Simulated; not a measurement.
# The I–V curve of a HfB2/SiC/HfB2 junction, part 3 of 5

What current flows through HfB2/SiC/HfB2, and is the curve linear and symmetric? Both electrodes are HfB2 AlB2(0001); the barrier is SiC zinc blende(111) (whole bilayers). In the first transport cell, after relaxation, the nearest pair of electrode and barrier is Hf–C at 2.19 Å, along the normal, at the lower face and Hf–Si at 2.87 Å, along the normal, at the upper one. All share a net of side 3.15 Å, which strains the lower electrode by +0.0 % and the barrier by +1.7 %, against typed lattice constants near PBE's. The first steps treat the bulk electrodes alone.

PBE DFT, plane waves, PAW files (the session's first sound run).

So far. Step 3 (Relaxation): The largest force component on a free atom ends at 0.031 eV/Å. The work functions of the outer faces are 6.02 and 6.02 eV.

### Step 4. Current against voltage

This step: PBE DFT, plane waves, PAW files; current against voltage, self-consistent between two reservoirs.

System of this step: HfB2/SiC/HfB2. The cell holds 52 atoms: 16 Hf, 28 B, 4 C and 4 Si. Its edges and angles: a = 3.150 Å, b = 3.150 Å, c = 76.006 Å, α = 90.0°, β = 90.0°, γ = 120.0°. Regions: left electrode, 22 atoms (8 Hf and 14 B); barrier, 8 atoms (4 C and 4 Si); right electrode, 22 atoms (8 Hf and 14 B). Vacuum lies along c.

Under bias the potential drop changes the barrier, so density and potential are solved anew at each voltage between two reservoirs. The leads must hold the reservoirs as well as the screening charge.

File input.yaml:

```yaml
crystal:
  lattice:
    - [3.15, 0.0, 0.0]
    - [-1.575, 2.7279800219, 0.0]
    - [0.0, 0.0, 76.005991163]
  atoms:
    - { symbol: Hf, position: [0.0, 0.0, 0.092098003] }
    - { symbol: B, position: [0.33333333, 0.66666667, 0.1150256733] }
    - { symbol: B, position: [0.66666667, 0.33333333, 0.1150256733] }
    - { symbol: Hf, position: [0.0, 0.0, 0.1379533437] }
    - { symbol: B, position: [0.33333333, 0.66666667, 0.160881014] }
    - { symbol: B, position: [0.66666667, 0.33333333, 0.160881014] }
    - { symbol: Hf, position: [0.0, 0.0, 0.1838086844] }
    - { symbol: B, position: [0.33333333, 0.66666667, 0.2067363548] }
    - { symbol: B, position: [0.66666667, 0.33333333, 0.2067363548] }
    - { symbol: Hf, position: [0.0, 0.0, 0.2296640251] }
    - { symbol: B, position: [0.33333333, 0.66666667, 0.2525916955] }
    - { symbol: B, position: [0.66666667, 0.33333333, 0.2525916955] }
    - { symbol: Hf, position: [0.0, 0.0, 0.2755193658] }
    - { symbol: B, position: [0.33333333, 0.66666667, 0.2984470362] }
    - { symbol: B, position: [0.66666667, 0.33333333, 0.2984470362] }
    - { symbol: Hf, position: [0.0, 0.0, 0.3213747065] }
    - { symbol: B, position: [0.33333333, 0.66666667, 0.3443023769] }
    - { symbol: B, position: [0.66666667, 0.33333333, 0.3443023769] }
    - { symbol: Hf, position: [0.0, 0.0, 0.3672300472] }
    - { symbol: B, position: [0.33333333, 0.66666667, 0.3901577176] }
    - { symbol: B, position: [0.66666667, 0.33333333, 0.3901577176] }
    - { symbol: Hf, position: [0.0, 0.0, 0.4132814853] }
    - { symbol: C, position: [0.0, 0.0, 0.4420525552] }
    - { symbol: Si, position: [0.33333333, 0.66666667, 0.4496450793] }
    - { symbol: C, position: [0.33333333, 0.66666667, 0.474909972] }
    - { symbol: Si, position: [0.66666667, 0.33333333, 0.48293715] }
    - { symbol: C, position: [0.66666667, 0.33333333, 0.5079979666] }
    - { symbol: Si, position: [0.0, 0.0, 0.5160251445] }
    - { symbol: C, position: [0.0, 0.0, 0.5410859612] }
    - { symbol: Si, position: [0.33333333, 0.66666667, 0.5494644363] }
    - { symbol: Hf, position: [0.33333333, 0.66666667, 0.5872073723] }
    - { symbol: B, position: [0.66666667, 0.33333333, 0.6098422824] }
    - { symbol: B, position: [0.0, 0.0, 0.6098422824] }
    - { symbol: Hf, position: [0.33333333, 0.66666667, 0.6327699528] }
    - { symbol: B, position: [0.66666667, 0.33333333, 0.6556976231] }
    - { symbol: B, position: [0.0, 0.0, 0.6556976231] }
    - { symbol: Hf, position: [0.33333333, 0.66666667, 0.6786252935] }
    - { symbol: B, position: [0.66666667, 0.33333333, 0.7015529638] }
    - { symbol: B, position: [0.0, 0.0, 0.7015529638] }
    - { symbol: Hf, position: [0.33333333, 0.66666667, 0.7244806342] }
    - { symbol: B, position: [0.66666667, 0.33333333, 0.7474083045] }
    - { symbol: B, position: [0.0, 0.0, 0.7474083045] }
    - { symbol: Hf, position: [0.33333333, 0.66666667, 0.7703359749] }
    - { symbol: B, position: [0.66666667, 0.33333333, 0.7932636452] }
    - { symbol: B, position: [0.0, 0.0, 0.7932636452] }
    - { symbol: Hf, position: [0.33333333, 0.66666667, 0.8161913156] }
    - { symbol: B, position: [0.66666667, 0.33333333, 0.839118986] }
    - { symbol: B, position: [0.0, 0.0, 0.839118986] }
    - { symbol: Hf, position: [0.33333333, 0.66666667, 0.8620466563] }
    - { symbol: B, position: [0.66666667, 0.33333333, 0.8849743267] }
    - { symbol: B, position: [0.0, 0.0, 0.8849743267] }
    - { symbol: Hf, position: [0.33333333, 0.66666667, 0.907901997] }
kpoints:
  mp_grid: { grid: [12, 12, 1] }
scf:
  occupations: { method: fermi_dirac, width: 0.1 }
  max_iter: 150
hamiltonian:
  xc: pbe
output:
  current_voltage:
    bias: [0.3, 0.5, -0.3, -0.5]
    kmesh: [18, 18]
    leads: [[9, 12], [40, 43]]
    electrode_ends: [21, 30]
  write_potential: true
  write_density: true
  volumetric_format: npy
  elf: true
```

Started as:

```sh
dft run input.yaml --threads 8 --pin off --max-ram 16384MiB --backend cpu --events-out ev --progress --plain --runs-dir out
```

Numbers of over 12 decimals in the logs are rounded to 6 here.

What it wrote:

```text
[...]
Crystal: 52 atoms, lattice volume = 653.130 Å³
Basis set: ecut = 420 eV, 12627 PW (Γ)
Bands: 320, of which v1, the nominal top of the filled ones, is band 266 counted from 1 (265 counted from 0)
Symmetry: 6 space group operations
[...]
k-points: 19 of 144 (time reversal used)
[...]
SCF iter   1: F=—  HF=-259494.701709 eV  |F-HF|=—  |Δ(HF+E_count)|=         —  Δρ=6.74e-3  dr2=5.02e1  ethr=1.77e-3  ⟨swp⟩=7.2  Hψ=25234  notcnv=0  defer=372
[...]
SCF iter  12: F=-259494.370377 eV  HF=-259494.370377 eV  |F-HF|=4.19e-9  |Δ(HF+E_count)|=   1.29e-8  Δρ=7.61e-7  dr2=1.11e-8  ethr=1.88e-11  ⟨swp⟩=16.7  Hψ=24190  notcnv=0
SCF 1 converged in 12 iterations: F = -259494.370377 eV  dr2 = 1.11e-8
[...]
bias +0 V, iteration  1: dr2 1.35e-2 eV, mean Fermi level 14.9584 eV
bias +0 V, iteration  2: dr2 1.79e-2 eV, mean Fermi level 14.9591 eV
bias +0 V, iteration  3: dr2 1.39e-3 eV, mean Fermi level 14.9589 eV
bias +0 V, iteration  4: dr2 1.29e-4 eV, mean Fermi level 14.9591 eV
bias +0 V, iteration  5: dr2 1.86e-5 eV, mean Fermi level 14.9596 eV
bias +0 V, iteration  6: dr2 3.89e-6 eV, mean Fermi level 14.9597 eV
bias +0 V, iteration  7: dr2 9.39e-7 eV, mean Fermi level 14.9597 eV
bias +0 V, iteration  8: dr2 1.78e-7 eV, mean Fermi level 14.9597 eV
bias +0 V, iteration  9: dr2 1.19e-8 eV, mean Fermi level 14.9598 eV
bias +0.3 V, iteration  1: dr2 3.15e1 eV, mean Fermi level 14.9546 eV
bias +0.3 V, iteration  2: dr2 5.64e0 eV, mean Fermi level 14.9618 eV
bias +0.3 V, iteration  3: dr2 3.80e-2 eV, mean Fermi level 14.9649 eV
bias +0.3 V, iteration  4: dr2 1.12e-3 eV, mean Fermi level 14.9638 eV
bias +0.3 V, iteration  5: dr2 1.89e-4 eV, mean Fermi level 14.9637 eV
bias +0.3 V, iteration  6: dr2 4.47e-5 eV, mean Fermi level 14.9637 eV
bias +0.3 V, iteration  7: dr2 5.14e-6 eV, mean Fermi level 14.9637 eV
bias +0.3 V, iteration  8: dr2 5.73e-7 eV, mean Fermi level 14.9637 eV
bias +0.3 V, iteration  9: dr2 5.32e-8 eV, mean Fermi level 14.9637 eV
bias +0.5 V, iteration  1: dr2 1.91e-2 eV, mean Fermi level 14.9639 eV
bias +0.5 V, iteration  2: dr2 1.02e-2 eV, mean Fermi level 14.9640 eV
bias +0.5 V, iteration  3: dr2 5.91e-3 eV, mean Fermi level 14.9656 eV
bias +0.5 V, iteration  4: dr2 2.75e-3 eV, mean Fermi level 14.9663 eV
bias +0.5 V, iteration  5: dr2 4.33e-4 eV, mean Fermi level 14.9669 eV
bias +0.5 V, iteration  6: dr2 1.38e-5 eV, mean Fermi level 14.9675 eV
bias +0.5 V, iteration  7: dr2 3.60e-6 eV, mean Fermi level 14.9673 eV
bias +0.5 V, iteration  8: dr2 9.01e-7 eV, mean Fermi level 14.9673 eV
bias +0.5 V, iteration  9: dr2 5.48e-8 eV, mean Fermi level 14.9673 eV
bias -0.3 V, iteration  1: dr2 3.32e-2 eV, mean Fermi level 14.9553 eV
bias -0.3 V, iteration  2: dr2 5.95e-3 eV, mean Fermi level 14.9569 eV
bias -0.3 V, iteration  3: dr2 1.92e-3 eV, mean Fermi level 14.9562 eV
bias -0.3 V, iteration  4: dr2 2.34e-4 eV, mean Fermi level 14.9561 eV
bias -0.3 V, iteration  5: dr2 4.10e-5 eV, mean Fermi level 14.9560 eV
bias -0.3 V, iteration  6: dr2 3.84e-6 eV, mean Fermi level 14.9560 eV
bias -0.3 V, iteration  7: dr2 4.09e-7 eV, mean Fermi level 14.9560 eV
bias -0.3 V, iteration  8: dr2 3.75e-8 eV, mean Fermi level 14.9560 eV
bias -0.5 V, iteration  1: dr2 2.44e-2 eV, mean Fermi level 14.9560 eV
bias -0.5 V, iteration  2: dr2 5.72e-3 eV, mean Fermi level 14.9560 eV
bias -0.5 V, iteration  3: dr2 3.67e-3 eV, mean Fermi level 14.9550 eV
bias -0.5 V, iteration  4: dr2 1.88e-4 eV, mean Fermi level 14.9543 eV
bias -0.5 V, iteration  5: dr2 8.94e-6 eV, mean Fermi level 14.9539 eV
bias -0.5 V, iteration  6: dr2 4.81e-6 eV, mean Fermi level 14.9540 eV
bias -0.5 V, iteration  7: dr2 2.71e-6 eV, mean Fermi level 14.9540 eV
bias -0.5 V, iteration  8: dr2 5.32e-7 eV, mean Fermi level 14.9539 eV
bias -0.5 V, iteration  9: dr2 6.81e-8 eV, mean Fermi level 14.9539 eV
transmission: 186 of 1776 steps passed
transmission: 362 of 1776 steps passed
[...]
transmission: 1776 of 1776 steps passed
WARN: The output density's exchange-correlation potential varies sharply where the density is thin. Do not read a vacuum level from v_tot or v_xc, or from such a field of the output density. On a cell that repeats whose density bears no net charge and no dipole along the vacuum's axis use v_es (v_loc + v_h of the components); under efield.dipole_correction with no amplitude use v_es + v_field, which holds any externa [...]
SCF converged after 12 iterations
Free energy (F): -259494.370377 eV
[...]
Internal energy: -259494.070240 eV  (E = F + TS)
E sigma→0 (E₀):  -259494.220308 eV
Entropy (-TS):   -0.300137 eV (-5.772 meV/atom)
Fermi energy:    14.961080 eV
[...]
--- Band table (eV; the first three rows and the last of 19) ---
  k-point 0: bands = [... 262 lower, 15.3363, 15.3363, 15.4077, 15.5829, 15.5829, 15.5917, 15.5917, 15.9403, ... 50 higher]
  k-point 1: bands = [... 262 lower, 15.2978, 15.3868, 15.4690, 15.5208, 15.5263, 15.8697, 15.8928, 15.9106, ... 50 higher]
  k-point 2: bands = [... 262 lower, 14.3491, 14.4204, 14.6468, 14.8017, 14.8025, 15.4878, 15.7112, 16.1653, ... 50 higher]
  k-point 18: bands = [... 262 lower, 14.2969, 14.9009, 15.1286, 15.1413, 15.1413, 15.1418, 15.1418, 15.2984, ... 50 higher]
--- Current–voltage curve ---
  leads      : [9, 12] from 7.00 to 29.65 and [40, 43] from 46.35 to 69.01 Å, reservoirs outside 21.42 and 54.59
  electrodes : end at 31.41 and 44.63 Å
  density    : 399 bands, filled at a thermal energy of 1.000e-1 eV; current at 300 K
  bias (V)   current (A)   every other point   every other energy   edges, levels   drop (V)   electrons moved   misfit (meV)   iterations
        +0             -                   -                    -               -     +0.000            0.00e0           69.4   9
      +0.3     1.0761e-8           2.7074e-9            1.0815e-8      1.9392e-12     +0.294           1.77e-5           67.6   9
[...]
-0.3    -6.1012e-9          -8.8832e-9           -6.1014e-9      6.3155e-12     -0.292           2.04e-5           69.1   8
      -0.5    -2.3604e-8          -3.9746e-8           -2.3259e-8      4.8674e-11     -0.488           9.61e-5           68.8   9
  No current: a lead has no channel at any energy, or the energies end too early (raise output.current_voltage.fermi_cutoff).
  At 0.3, 0.5, -0.3, -0.5 V, more electrons lie in bound states, which couple to no lead and are filled by their side, than have moved since 0 V: before a thin film that holds them the field can be low. See output.current_voltage.electrode_ends.
```

Run time: 52 min. Hardware: 8 threads of Arm Neoverse N1, shared host; peak memory 12 GiB.

This step gave:

| Quantity | Value |
| --- | --- |
| free energy | -259494.3704 eV |
| Fermi energy | 14.96 eV |

Checks by voltage:

```csv
bias (V),current density (ampere/m²),current on every other mesh point (ampere),drop across the junction (V),electrons moved,electrons in bound states,"misfit, lower lead (eV)","misfit, upper lead (eV)",iterations
-0.5,-2.75e11,-3.97e-8,-0.488,9.61e-5,0.002545,0.05728,0.06884,9
-0.3,-7.10e10,-8.88e-9,-0.2925,2.04e-5,8.68e-4,0.05871,0.06909,8
0,-,-,0,0,0,0.06022,0.06937,9
0.3,1.25e11,2.71e-9,0.2937,1.77e-5,5.87e-4,0.06068,0.06761,9
0.5,2.17e11,4.60e-9,0.4905,-1.79e-5,0.001135,0.06116,0.06589,9
```

Cell area 8.593 Å^2. Current through one cell against bias:

```csv
bias (V),current through one cell (nA)
-0.500,-23.6
-0.300,-6.10
0.000,-
0.300,10.8
0.500,18.7
```

Bias 0 V. The transmission and channels, zone mean by energy, zero at the mean Fermi level:

```csv
energy (eV),transmission,"channels, left","channels, right"
-0.259,0.00103,0.299,0.299
-0.233,6.9e-4,0.299,0.299
-0.207,6.8e-4,0.318,0.318
-0.181,3.9e-4,0.318,0.318
-0.155,2.9e-4,0.244,0.244
-0.129,2.4e-4,0.244,0.244
-0.103,2.0e-4,0.244,0.244
-0.078,1.8e-4,0.244,0.244
-0.052,1.6e-4,0.244,0.244
-0.026,1.5e-4,0.244,0.244
0.000,1.4e-4,0.225,0.225
0.026,1.6e-4,0.318,0.318
0.052,1.7e-4,0.281,0.281
0.078,1.9e-4,0.281,0.281
0.103,2.2e-4,0.281,0.281
0.129,4.3e-4,0.373,0.373
0.155,4.8e-4,0.410,0.373
0.181,0.00207,0.485,0.448
0.207,0.00695,0.503,0.503
0.233,0.00612,0.503,0.503
0.259,0.00761,0.503,0.503
```

Bias 0.5 V. Transmission and channels, zone mean against energy, zero at the mean Fermi level:

```csv
energy (eV),transmission,"channels, left","channels, right"
-0.517,0.0159,0.503,0.262
-0.491,0.0111,0.336,0.299
-0.439,0.00551,0.262,0.318
-0.414,0.00282,0.225,0.318
-0.362,7.6e-4,0.188,0.244
-0.336,5.2e-4,0.188,0.244
-0.310,3.8e-4,0.188,0.244
-0.259,2.3e-4,0.225,0.244
-0.233,1.9e-4,0.225,0.225
-0.207,1.6e-4,0.262,0.318
-0.155,1.0e-4,0.262,0.281
-0.129,8.9e-5,0.262,0.281
-0.078,7.2e-5,0.262,0.410
-0.052,6.7e-5,0.262,0.485
-0.026,1.1e-4,0.299,0.503
0.000,2.2e-4,0.299,0.503
0.026,4.3e-4,0.299,0.503
0.052,9.1e-4,0.318,0.509
0.078,0.00649,0.244,0.509
0.129,5.3e-4,0.244,0.528
0.155,3.6e-4,0.244,0.528
0.207,2.2e-4,0.244,0.565
0.233,1.9e-4,0.244,0.565
0.259,1.7e-4,0.244,0.639
0.310,1.5e-4,0.281,0.639
0.336,1.4e-4,0.281,0.713
0.362,1.3e-4,0.281,0.713
0.414,1.6e-4,0.448,0.713
0.439,3.0e-4,0.485,0.731
0.491,3.8e-4,0.503,0.787
0.517,3.8e-4,0.503,0.861
```

Bias -0.5 V. Table of transmission and channels, zone mean by energy, zero at the mean Fermi level:

```csv
energy (eV),transmission,"channels, left","channels, right"
-0.517,0.00929,0.299,0.503
-0.491,0.00301,0.299,0.429
-0.465,0.00210,0.299,0.336
-0.439,0.00221,0.318,0.336
-0.414,0.00174,0.244,0.225
-0.388,0.00196,0.244,0.225
-0.362,0.00218,0.244,0.188
-0.310,0.00320,0.244,0.188
-0.284,0.00391,0.244,0.188
-0.259,0.00320,0.244,0.225
-0.233,0.00261,0.244,0.225
-0.207,0.00124,0.281,0.262
-0.181,9.5e-4,0.281,0.262
-0.155,6.9e-4,0.281,0.262
-0.129,4.9e-4,0.281,0.262
-0.103,3.8e-4,0.373,0.262
-0.078,3.1e-4,0.448,0.262
-0.052,2.6e-4,0.485,0.262
-0.026,2.2e-4,0.503,0.299
0.000,2.0e-4,0.503,0.299
0.026,0.00132,0.503,0.299
0.052,2.0e-4,0.509,0.318
0.078,1.8e-4,0.509,0.318
0.103,1.8e-4,0.528,0.244
0.129,1.9e-4,0.528,0.244
0.155,2.1e-4,0.528,0.244
0.181,2.4e-4,0.565,0.244
0.207,3.0e-4,0.565,0.244
0.233,4.0e-4,0.676,0.244
0.259,5.6e-4,0.639,0.244
0.284,8.8e-4,0.639,0.318
0.310,0.00135,0.639,0.281
0.362,0.00373,0.713,0.281
0.388,0.00657,0.713,0.373
0.414,0.0167,0.713,0.448
0.439,0.0401,0.731,0.485
0.465,0.0338,0.769,0.503
0.491,0.0315,0.787,0.503
0.517,0.0549,0.861,0.503
```

Hartree potential energy less that at 0 V, planar mean against z:

```csv
z (Å),0.3 V (eV),0.5 V (eV),-0.3 V (eV),-0.5 V (eV)
0,0.00231,0.00508,-0.00558,-0.00869
5,0.149,0.251,-0.151,-0.251
10,0.154,0.258,-0.154,-0.255
15,0.154,0.258,-0.153,-0.255
20,0.153,0.257,-0.146,-0.244
25,0.154,0.258,-0.150,-0.251
30,0.150,0.254,-0.145,-0.240
35,0.0548,0.0850,-0.0585,-0.0934
40,-0.0983,-0.171,0.0855,0.134
45,-0.143,-0.240,0.140,0.232
50,-0.142,-0.238,0.143,0.238
55,-0.139,-0.231,0.145,0.241
60,-0.144,-0.240,0.146,0.243
65,-0.146,-0.241,0.146,0.244
70,-0.148,-0.246,0.148,0.247
75,-0.0294,-0.0478,0.0262,0.0444
```

Electrostatic potential energy in the ca plane at fractional y = 0.667, with atoms of B and Si and C and Hf within 0.2 Å of it. With pseudopotentials it is smooth inside the atoms' cores, unlike the true potential.

Ten even steps from '0' (-27 eV) to '9' (18 eV), each cell a mean:
```
89987778999999999998889888898889887898888988
89987778999999999998899878898889887899889987
99998889998878999976678888887667888887667888
99999999997313799741126899852114789874113689
99999999983000588610004799730101689851000489
99999999983000488610103799730101689850010479
99999999986212799730025899851014789873002689
99998889998778999875568888886557888887556888
```
Columns run along c (16.0 Å, from fractional 0.49 to 0.70 of the cell; values clipped at the 3rd and 97th percentile), rows up along a (3.1 Å). Atoms in or near the plane, at fractional coordinates: Si at (0.55, 0.33), Hf at (0.59, 0.33), Hf at (0.63, 0.33), Hf at (0.68, 0.33).

ELF in the ca plane at fractional y = 0.667, with atoms of B and Si and C and Hf within 0.2 Å of it. It is the smooth field of the valence electrons, not physical close to the nuclei.

Values, 5 rows by 16 columns, each cell a mean:
```
0.55 0.26 0.29 0.41 0.43 0.29 0.18 0.54 0.60 0.13 0.41 0.35 0.65 0.83 0.37 0.63
0.65 0.30 0.20 0.52 0.54 0.22 0.14 0.52 0.65 0.31 0.66 0.43 0.46 0.68 0.29 0.67
0.41 0.53 0.33 0.52 0.51 0.40 0.22 0.36 0.33 0.72 0.60 0.47 0.09 0.19 0.13 0.43
0.22 0.57 0.42 0.44 0.41 0.49 0.27 0.30 0.25 0.79 0.43 0.46 0.04 0.09 0.10 0.31
0.67 0.37 0.20 0.57 0.59 0.24 0.14 0.49 0.60 0.47 0.75 0.46 0.30 0.50 0.23 0.64
```
Columns run along c (16.0 Å, from fractional 0.34 to 0.55 of the cell), rows up along a (3.1 Å). Atoms in or near the plane, at fractional coordinates: B at (0.34, 0.33), B at (0.39, 0.33), Si at (0.45, 0.33), C at (0.47, 0.33), Si at (0.55, 0.33).

Valence density in the ca plane at fractional y = 0.667, with atoms of B and Si and C and Hf within 0.2 Å of it. It is the smooth field of the valence electrons, not physical close to the nuclei.

Ten steps, logarithmic in the rise over the least value, from '0' (0 e/Å³) to '9' (27 e/Å³), each cell a mean:
```
01122211111110000000111222111111122211111122
01122211111110000000111222111111122211111122
00111110011211000012221111112221111111221111
00000000011111110146652111135763111114665211
00000000001001111269984100158996200126997410
00000000001001111269984100158996200137998410
00000000011111111147753111136764111124775211
00111110011211000013321111112321111111332111
```
Columns run along c (16.0 Å, from fractional 0.49 to 0.70 of the cell), rows up along a (3.1 Å). Atoms in or near the plane, at fractional coordinates: Si at (0.55, 0.33), Hf at (0.59, 0.33), Hf at (0.63, 0.33), Hf at (0.68, 0.33).

All 5 points reached self-consistency. On every other mesh point the currents change by up to 75 %. The leads' potential repeats within 69 meV, on the large side, so longer leads could move the currents.

(Continued in part 4 of 5.)

[Logs are printed without paths, hosts, clocks, repeated set-up lines and the standing remarks that a program may print on its own settings, such as how far it seeks lower states.]

[Hosts, paths, dates, database ids (printed as entryN), source tags and the programs' standing remarks are cut or masked in the printed files.]
